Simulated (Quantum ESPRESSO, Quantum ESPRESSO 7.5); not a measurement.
# puckered GeS, 1 layer: a series in strain along the second axis

Aim: how the results for puckered GeS, 1 layer change with strain along the second axis.

Method: plane-wave DFT, PBE, GBRV ultrasoft pseudopotentials, in Quantum ESPRESSO 7.5.

This is a report of a sequence of runs, with most program output left out.

### 1. Starting point

The cell holds 4 atoms: 2 Ge and 2 S. Its edges and angles: a = 4.470 Å, b = 3.670 Å, c = 17.440 Å, α = 90.0°, β = 90.0°, γ = 90.0°. It derives from GeS. Vacuum lies along c.

Set-up: Cell and atoms are first relaxed; each strained cell is then held, the other axis too, and the atoms relax in it. A periodic run with 15 Å of vacuum in the starting cell gives the vacuum levels, and bands follow along a path.

Members -2, -1, 0, 1 and 2 took the same steps and show in the table alone.

### 2. Relaxing cell and ions of the reference

What the set-up leaves free in this member is relaxed.

File ref.relax.in:

```
&control
  prefix = 'ref.relax'
  outdir = './out'
  pseudo_dir = './pseudo'
  nstep = 80
  forc_conv_thr = 0.0004
  calculation = 'vc-relax'
  etot_conv_thr = 1e-06
/
&system
  ibrav = 0
  nat = 4
  ntyp = 2
  ecutwfc = 50
  ecutrho = 250
  occupations = 'smearing'
  smearing = 'fd'
  degauss = 0.004
/
&electrons
  conv_thr = 1e-09
  mixing_beta = 0.4
  electron_maxstep = 120
  mixing_mode = 'plain'
/
&ions
/
&cell
  cell_dofree = '2Dxy'
  press_conv_thr = 0.3
/
ATOMIC_SPECIES
  Ge  72.6300  ge_pbe_v1.4.uspp.F.UPF
  S   32.0600  s_pbe_v1.4.uspp.F.UPF
CELL_PARAMETERS angstrom
  4.47000000000000 0.00000000000000 0.00000000000000
  0.00000000000000 3.67000000000000 0.00000000000000
  0.00000000000000 0.00000000000000 17.44000000000000
ATOMIC_POSITIONS crystal
  Ge  0.060000000000 0.000000000000 0.430045871560
  S   0.440000000000 0.500000000000 0.435779816514
  S   0.940000000000 0.000000000000 0.564220183486
  Ge  0.560000000000 0.500000000000 0.569954128440
K_POINTS automatic
  8 8 1 0 0 0
```

Started as:

```sh
OMP_NUM_THREADS=1 mpirun -n 4 pw.x -nk 4 -in ref.relax.in > ref.relax.out
```

Elapsed: 17 min, on 4 MPI ranks of Arm Neoverse V1, shared host; peak memory 0.96 GiB; 66 min of CPU time.

Step by step (22 of 29):

```csv
step,energy less that of the first step (eV),largest force (eV/Å),volume (Å³)
1,0.0000,0.1866,286.10
2,-0.0027,0.1624,285.86
4,-0.0088,0.0912,285.03
5,-0.0106,0.0873,284.46
6,-0.0113,0.0937,284.32
8,-0.0141,0.0779,284.05
9,-0.0155,0.0439,283.93
10,-0.0157,0.0316,283.94
12,-0.0159,0.0124,284.00
13,-0.0159,0.0069,284.02
14,-0.0160,0.0063,284.05
16,-0.0160,0.0092,284.21
17,-0.0160,0.0105,284.36
18,-0.0161,0.0112,284.59
20,-0.0162,0.0084,285.41
21,-0.0162,0.0044,285.85
22,-0.0162,0.0011,286.03
24,-0.0164,0.0130,286.42
25,-0.0165,0.0173,286.54
26,-0.0166,0.0145,286.62
28,-0.0166,0.0007,286.63
29,-0.0167,0.0006,286.63
```

```csv
cell as run,before,after,change
a (Å),4.470,4.515,+1.0 %
b (Å),3.670,3.640,-0.8 %
```

The atoms that moved most (Å, along periodic axes as changes of fractional coordinates times the final cell, across vacuum about the mean position):

```csv
atom,dx,dy,dz,length
Ge1,0.037,0.000,-0.065,0.074
Ge4,0.037,0.000,0.065,0.074
S2,-0.037,0.000,0.061,0.071
S3,-0.037,0.000,-0.061,0.071
```

Final coordinates:

```xyz
4
Lattice="4.5146 0.0000 0.0000 0.0000 3.6404 0.0000 0.0000 0.0000 17.4400" Properties=species:S:1:pos:R:3
Ge    0.3076    0.0000    7.4353
S     1.9497    1.8202    7.6605
S     4.2070    0.0000    9.7795
Ge    2.5649    1.8202   10.0047
```

 The last row is no step: it is a fresh SCF in the final cell with a new plane-wave basis, -0 meV from the row before.

Numbers from this step:

| Property | Result |
| --- | --- |
| free energy | -6470.4122 eV |
| Fermi energy | -0.6946 eV |

### 3. Relaxing the ions, -4 %

File m0.relax.in:

```
&control
  prefix = 'm0.relax'
  outdir = './out'
  pseudo_dir = './pseudo'
  nstep = 40
  forc_conv_thr = 0.0003
  calculation = 'relax'
  tstress = .true.
/
&system
  ibrav = 0
  nat = 4
  ntyp = 2
  ecutwfc = 50
  ecutrho = 250
  occupations = 'smearing'
  smearing = 'fd'
  degauss = 0.002
/
&electrons
  conv_thr = 1e-09
  mixing_beta = 0.4
  electron_maxstep = 120
  mixing_mode = 'plain'
/
&ions
/
ATOMIC_SPECIES
  Ge  72.6300  ge_pbe_v1.4.uspp.F.UPF
  S   32.0600  s_pbe_v1.4.uspp.F.UPF
CELL_PARAMETERS angstrom
  4.51461824500000 0.00000000000000 0.00000000000000
  0.00000000000000 3.49477729152000 0.00000000000000
  0.00000000000000 0.00000000000000 17.44000000000000
ATOMIC_POSITIONS crystal
  Ge  0.068135627500 0.000000000000 0.426337155400
  S   0.431864372500 0.500000000000 0.439249835700
  S   0.931864372500 0.000000000000 0.560750164300
  Ge  0.568135627500 0.500000000000 0.573662844600
K_POINTS automatic
  8 8 1 0 0 0
```

Started as:

```sh
OMP_NUM_THREADS=1 mpirun -n 4 pw.x -nk 4 -in m0.relax.in > m0.relax.out
```

Run time: 3.6 min. Hardware: 4 MPI ranks; peak memory 0.91 GiB.

The steps of the relaxation:

```csv
step,energy less that of the first step (eV),largest force (eV/Å)
1,0.0000,0.1860
2,-0.0019,0.1383
3,-0.0034,0.0888
4,-0.0043,0.0188
5,-0.0044,0.0111
6,-0.0044,0.0088
```

The atoms that moved most (Å):

```csv
atom,dx,dy,dz,length
Ge1,-0.010,0.000,-0.012,0.016
Ge4,-0.010,0.000,0.012,0.016
S2,0.010,0.000,-0.005,0.011
S3,0.010,0.000,0.005,0.011
```

Final coordinates:

```xyz
4
Lattice="4.5146 0.0000 0.0000 0.0000 3.4948 0.0000 0.0000 0.0000 17.4400" Properties=species:S:1:pos:R:3
Ge    0.2975    0.0000    7.4232
S     1.9598    1.7474    7.6560
S     4.2171    0.0000    9.7840
Ge    2.5548    1.7474   10.0168
```

The relaxation lowers the energy by 1 meV an atom.

Numbers from this step:

| Item | Value |
| --- | --- |
| free energy | -6470.3717 eV |
| Fermi energy | -0.5683 eV |

### 4. Ground state, -4 %

The self-consistent run of this member.

File m0.scf.in:

```
&control
  prefix = 'm0.scf'
  outdir = './out'
  pseudo_dir = './pseudo'
  calculation = 'scf'
  tprnfor = .true.
/
&system
  ibrav = 0
  nat = 4
  ntyp = 2
  ecutwfc = 40
  ecutrho = 200
  occupations = 'smearing'
  smearing = 'fd'
  degauss = 0.002
  nbnd = 24
/
&electrons
  conv_thr = 1e-09
  mixing_beta = 0.4
  electron_maxstep = 120
  mixing_mode = 'plain'
/
ATOMIC_SPECIES
  Ge  72.6300  ge_pbe_v1.4.uspp.F.UPF
  S   32.0600  s_pbe_v1.4.uspp.F.UPF
CELL_PARAMETERS angstrom
  4.51461824500000 0.00000000000000 0.00000000000000
  0.00000000000000 3.49477729152000 0.00000000000000
  0.00000000000000 0.00000000000000 17.44000000000000
ATOMIC_POSITIONS crystal
  Ge  0.065899638500 0.000000000000 0.425642066900
  S   0.434100361500 0.500000000000 0.438991188700
  S   0.934100361500 0.000000000000 0.561008811300
  Ge  0.565899638500 0.500000000000 0.574357933100
K_POINTS automatic
  8 8 1 0 0 0
```

Started as:

```sh
OMP_NUM_THREADS=1 mpirun -n 4 pw.x -nk 4 -in m0.scf.in > m0.scf.out
```

The job ended after 37 s (4 MPI ranks; peak memory 0.54 GiB; 2.5 min of CPU time).

This step gave:

```
free energy                          : -6470.3601 eV
Fermi energy                         : -0.416 eV
valence top, on the run's zero       : -1.325 eV
conduction bottom, on the run's zero : 0.1883 eV
gap by band count                    : 1.513 eV
```

### 5. Potential by pp.x, -4 %

plot_num = 11 writes the bare and Hartree potential, from which vacuum levels or, in a crystal, the mean potential are read.

File m0.pot.in:

```
&inputpp
  prefix = 'm0.scf'
  outdir = './out'
  filplot = 'm0.pot.dat'
  plot_num = 11
/
```

Started as:

```sh
OMP_NUM_THREADS=1 mpirun -n 4 pp.x -in m0.pot.in > m0.pot.out
```

It took 1.1 s on 4 MPI ranks; peak memory 0.1 GiB.

Numbers from this step:

| Item | Value |
| --- | --- |
| slope of the potential above | 7.57e-5 eV/Å |
| upper vacuum line continued to the top atoms, over the valence top | 4.986 eV |
| slope of the potential below | -5.31e-5 eV/Å |
| lower vacuum line continued to the bottom atoms, over the valence top | 4.986 eV |
| vacuum level at the upper face over the valence top of the mesh | 4.987 eV |
| vacuum level at the lower face over the valence top of the mesh | 4.987 eV |

Electrostatic potential energy of an electron; zero at the highest filled level of the SCF mesh. The potential energy, planar mean by z:

```csv
z (Å),"potential energy, planar mean (eV)"
0.0,4.99
0.5,4.99
1.0,4.99
1.5,4.99
2.0,4.99
2.5,4.99
3.0,4.99
3.5,4.99
4.0,4.98
4.5,4.98
5.0,4.95
5.5,4.84
6.0,4.35
6.5,2.28
7.0,-4.72
7.5,-12.3
8.0,-7.99
8.5,0.942
9.0,0.369
9.5,-9.26
10.0,-11.9
10.5,-3.66
11.0,2.70
11.5,4.46
12.0,4.86
12.5,4.96
13.0,4.98
13.5,4.99
14.0,4.99
14.5,4.99
15.0,4.99
15.5,4.99
16.0,4.99
16.5,4.99
17.0,4.99
```

### 6. Band structure, -4 %

Bands along a path place the edges.

m0.bands.in is the input of step 4 with these lines changed:

```diff
@@ -1,7 +1,6 @@
 &control
-  prefix = 'm0.scf'
+  prefix = 'm0.bands'
   outdir = './out'
   pseudo_dir = './pseudo'
-  calculation = 'scf'
-  tprnfor = .true.
+  calculation = 'bands'
 /
@@ -16,6 +15,6 @@
   degauss = 0.002
-  nbnd = 24
+  nbnd = 26
 /
 &electrons
-  conv_thr = 1e-09
+  conv_thr = 1e-07
   mixing_beta = 0.4
@@ -36,3 +35,8 @@
   Ge  0.565899638500 0.500000000000 0.574357933100
-K_POINTS automatic
-  8 8 1 0 0 0
+K_POINTS crystal_b
+5
+  0.0000000000 0.0000000000 0.0000000000 12
+  0.5000000000 0.0000000000 0.0000000000 12
+  0.5000000000 0.5000000000 0.0000000000 12
+  0.0000000000 0.5000000000 0.0000000000 12
+  0.0000000000 0.0000000000 0.0000000000 1
```

Started as:

```sh
cp -r out/m0.scf.save out/m0.bands.save
cp out/m0.scf.xml out/m0.bands.xml
OMP_NUM_THREADS=1 mpirun -n 4 pw.x -nk 4 -in m0.bands.in > m0.bands.out
```

The job ended after 39 s (4 MPI ranks; peak memory 0.39 GiB).

Numbers from this step:

| Property | Result |
| --- | --- |
| conduction bottom, on the run's zero | 0.1854 eV |
| gap by band count | 1.510 eV |

Band numbers count within the set of bands kept for display. The electronic bands at the labelled points (eV, zero at the highest filled level of the SCF mesh; v1 is the highest filled band, c1 the lowest empty one):

```csv
point,v4,v3,v2,v1,c1,c2,c3,c4
Γ,-2.52,-1.74,-1.27,-0.11,1.59,3.27,3.89,4.29
halfway,-2.27,-1.34,-0.85,-0.56,2.25,2.87,3.41,4.28
X,-1.73,-1.73,-0.33,-0.33,2.67,2.67,3.61,3.61
halfway,-2.49,-2.49,-0.90,-0.90,3.26,3.26,4.18,4.18
S,-3.78,-3.78,-1.18,-1.18,3.45,3.45,4.50,4.50
halfway,-2.97,-2.97,-1.13,-1.13,2.51,2.51,3.94,3.94
Y,-2.28,-2.28,-1.11,-1.11,1.71,1.71,2.79,2.79
halfway,-3.04,-2.21,-1.19,-0.39,2.16,2.17,3.72,3.84
Γ,-2.52,-1.74,-1.27,-0.11,1.59,3.27,3.89,4.29
```

Along this path the valence top lies near X and the conduction bottom near Y.

### 7. Relaxation with pw.x, -3 %

File m1.relax.in:

```
&control
  prefix = 'm1.relax'
  outdir = './out'
  pseudo_dir = './pseudo'
  nstep = 40
  forc_conv_thr = 0.0003
  calculation = 'relax'
  tstress = .true.
/
&system
  ibrav = 0
  nat = 4
  ntyp = 2
  ecutwfc = 50
  ecutrho = 250
  occupations = 'smearing'
  smearing = 'fd'
  degauss = 0.002
/
&electrons
  conv_thr = 1e-09
  mixing_beta = 0.4
  electron_maxstep = 120
  mixing_mode = 'plain'
/
&ions
/
ATOMIC_SPECIES
  Ge  72.6300  ge_pbe_v1.4.uspp.F.UPF
  S   32.0600  s_pbe_v1.4.uspp.F.UPF
CELL_PARAMETERS angstrom
  4.51461824500000 0.00000000000000 0.00000000000000
  0.00000000000000 3.53118122164000 0.00000000000000
  0.00000000000000 0.00000000000000 17.44000000000000
ATOMIC_POSITIONS crystal
  Ge  0.068135627500 0.000000000000 0.426337155400
  S   0.431864372500 0.500000000000 0.439249835700
  S   0.931864372500 0.000000000000 0.560750164300
  Ge  0.568135627500 0.500000000000 0.573662844600
K_POINTS automatic
  8 8 1 0 0 0
```

Started as:

```sh
OMP_NUM_THREADS=1 mpirun -n 4 pw.x -nk 4 -in m1.relax.in > m1.relax.out
```

Run time: 3.1 min. Hardware: 4 MPI ranks; peak memory 0.92 GiB; 13 min of CPU time.

Relaxation path:

```csv
step,energy less that of the first step (eV),largest force (eV/Å)
1,0.0000,0.1381
2,-0.0011,0.1037
3,-0.0019,0.0681
4,-0.0024,0.0166
5,-0.0025,0.0079
```

The atoms that moved most (Å):

```csv
atom,dx,dy,dz,length
Ge4,-0.008,0.000,0.009,0.012
Ge1,-0.008,0.000,-0.009,0.012
S3,0.008,0.000,0.003,0.008
S2,0.008,0.000,-0.003,0.008
```

The relaxed structure:

```xyz
4
Lattice="4.5146 0.0000 0.0000 0.0000 3.5312 0.0000 0.0000 0.0000 17.4400" Properties=species:S:1:pos:R:3
Ge    0.3000    0.0000    7.4263
S     1.9573    1.7656    7.6572
S     4.2146    0.0000    9.7828
Ge    2.5573    1.7656   10.0137
```

Numbers from this step:

```
free energy  : -6470.3898 eV
Fermi energy : -0.5573 eV
```

### 8. SCF with pw.x, -3 %

File m1.scf.in:

```
&control
  prefix = 'm1.scf'
  outdir = './out'
  pseudo_dir = './pseudo'
  calculation = 'scf'
  tprnfor = .true.
/
&system
  ibrav = 0
  nat = 4
  ntyp = 2
  ecutwfc = 40
  ecutrho = 200
  occupations = 'smearing'
  smearing = 'fd'
  degauss = 0.002
  nbnd = 24
/
&electrons
  conv_thr = 1e-09
  mixing_beta = 0.4
  electron_maxstep = 120
  mixing_mode = 'plain'
/
ATOMIC_SPECIES
  Ge  72.6300  ge_pbe_v1.4.uspp.F.UPF
  S   32.0600  s_pbe_v1.4.uspp.F.UPF
CELL_PARAMETERS angstrom
  4.51461824500000 0.00000000000000 0.00000000000000
  0.00000000000000 3.53118122164000 0.00000000000000
  0.00000000000000 0.00000000000000 17.44000000000000
ATOMIC_POSITIONS crystal
  Ge  0.066451989600 0.000000000000 0.425819186600
  S   0.433548010400 0.500000000000 0.439060075000
  S   0.933548010400 0.000000000000 0.560939925000
  Ge  0.566451989600 0.500000000000 0.574180813400
K_POINTS automatic
  8 8 1 0 0 0
```

Started as:

```sh
OMP_NUM_THREADS=1 mpirun -n 4 pw.x -nk 4 -in m1.scf.in > m1.scf.out
```

Elapsed: 38 s, on 4 MPI ranks; peak memory 0.52 GiB.

Numbers from this step:

| Property | Result |
| --- | --- |
| free energy | -6470.3784 eV |
| Fermi energy | -0.556 eV |
| valence top, on the run's zero | -1.394 eV |
| conduction bottom, on the run's zero | 0.1875 eV |
| gap by band count | 1.581 eV |

### 9. Relaxation with pw.x, 3 %

File m7.relax.in:

```
&control
  prefix = 'm7.relax'
  outdir = './out'
  pseudo_dir = './pseudo'
  nstep = 40
  forc_conv_thr = 0.0003
  calculation = 'relax'
  tstress = .true.
/
&system
  ibrav = 0
  nat = 4
  ntyp = 2
  ecutwfc = 50
  ecutrho = 250
  occupations = 'smearing'
  smearing = 'fd'
  degauss = 0.002
/
&electrons
  conv_thr = 1e-09
  mixing_beta = 0.4
  electron_maxstep = 120
  mixing_mode = 'plain'
/
&ions
/
ATOMIC_SPECIES
  Ge  72.6300  ge_pbe_v1.4.uspp.F.UPF
  S   32.0600  s_pbe_v1.4.uspp.F.UPF
CELL_PARAMETERS angstrom
  4.51461824500000 0.00000000000000 0.00000000000000
  0.00000000000000 3.74960480236000 0.00000000000000
  0.00000000000000 0.00000000000000 17.44000000000000
ATOMIC_POSITIONS crystal
  Ge  0.068135627500 0.000000000000 0.426337155400
  S   0.431864372500 0.500000000000 0.439249835700
  S   0.931864372500 0.000000000000 0.560750164300
  Ge  0.568135627500 0.500000000000 0.573662844600
K_POINTS automatic
  8 8 1 0 0 0
```

Started as:

```sh
OMP_NUM_THREADS=1 mpirun -n 4 pw.x -nk 4 -in m7.relax.in > m7.relax.out
```

Elapsed: 3.4 min, on 4 MPI ranks; peak memory 0.96 GiB.

(Part 1 of 2 ends here.)

[Logs are printed without paths, hosts, clocks, repeated set-up lines and the standing remarks that a program may print on its own settings, such as how far it seeks lower states.]

[Hosts, paths, dates, database ids (printed as entryN), source tags and the programs' standing remarks are cut or masked in the printed files.]

[Maps of the electrostatic potential energy from the unnamed code leave out the sawtooth potential of an applied field or a dipole correction, so their vacuum need not be flat; planar profiles and work functions include it.]
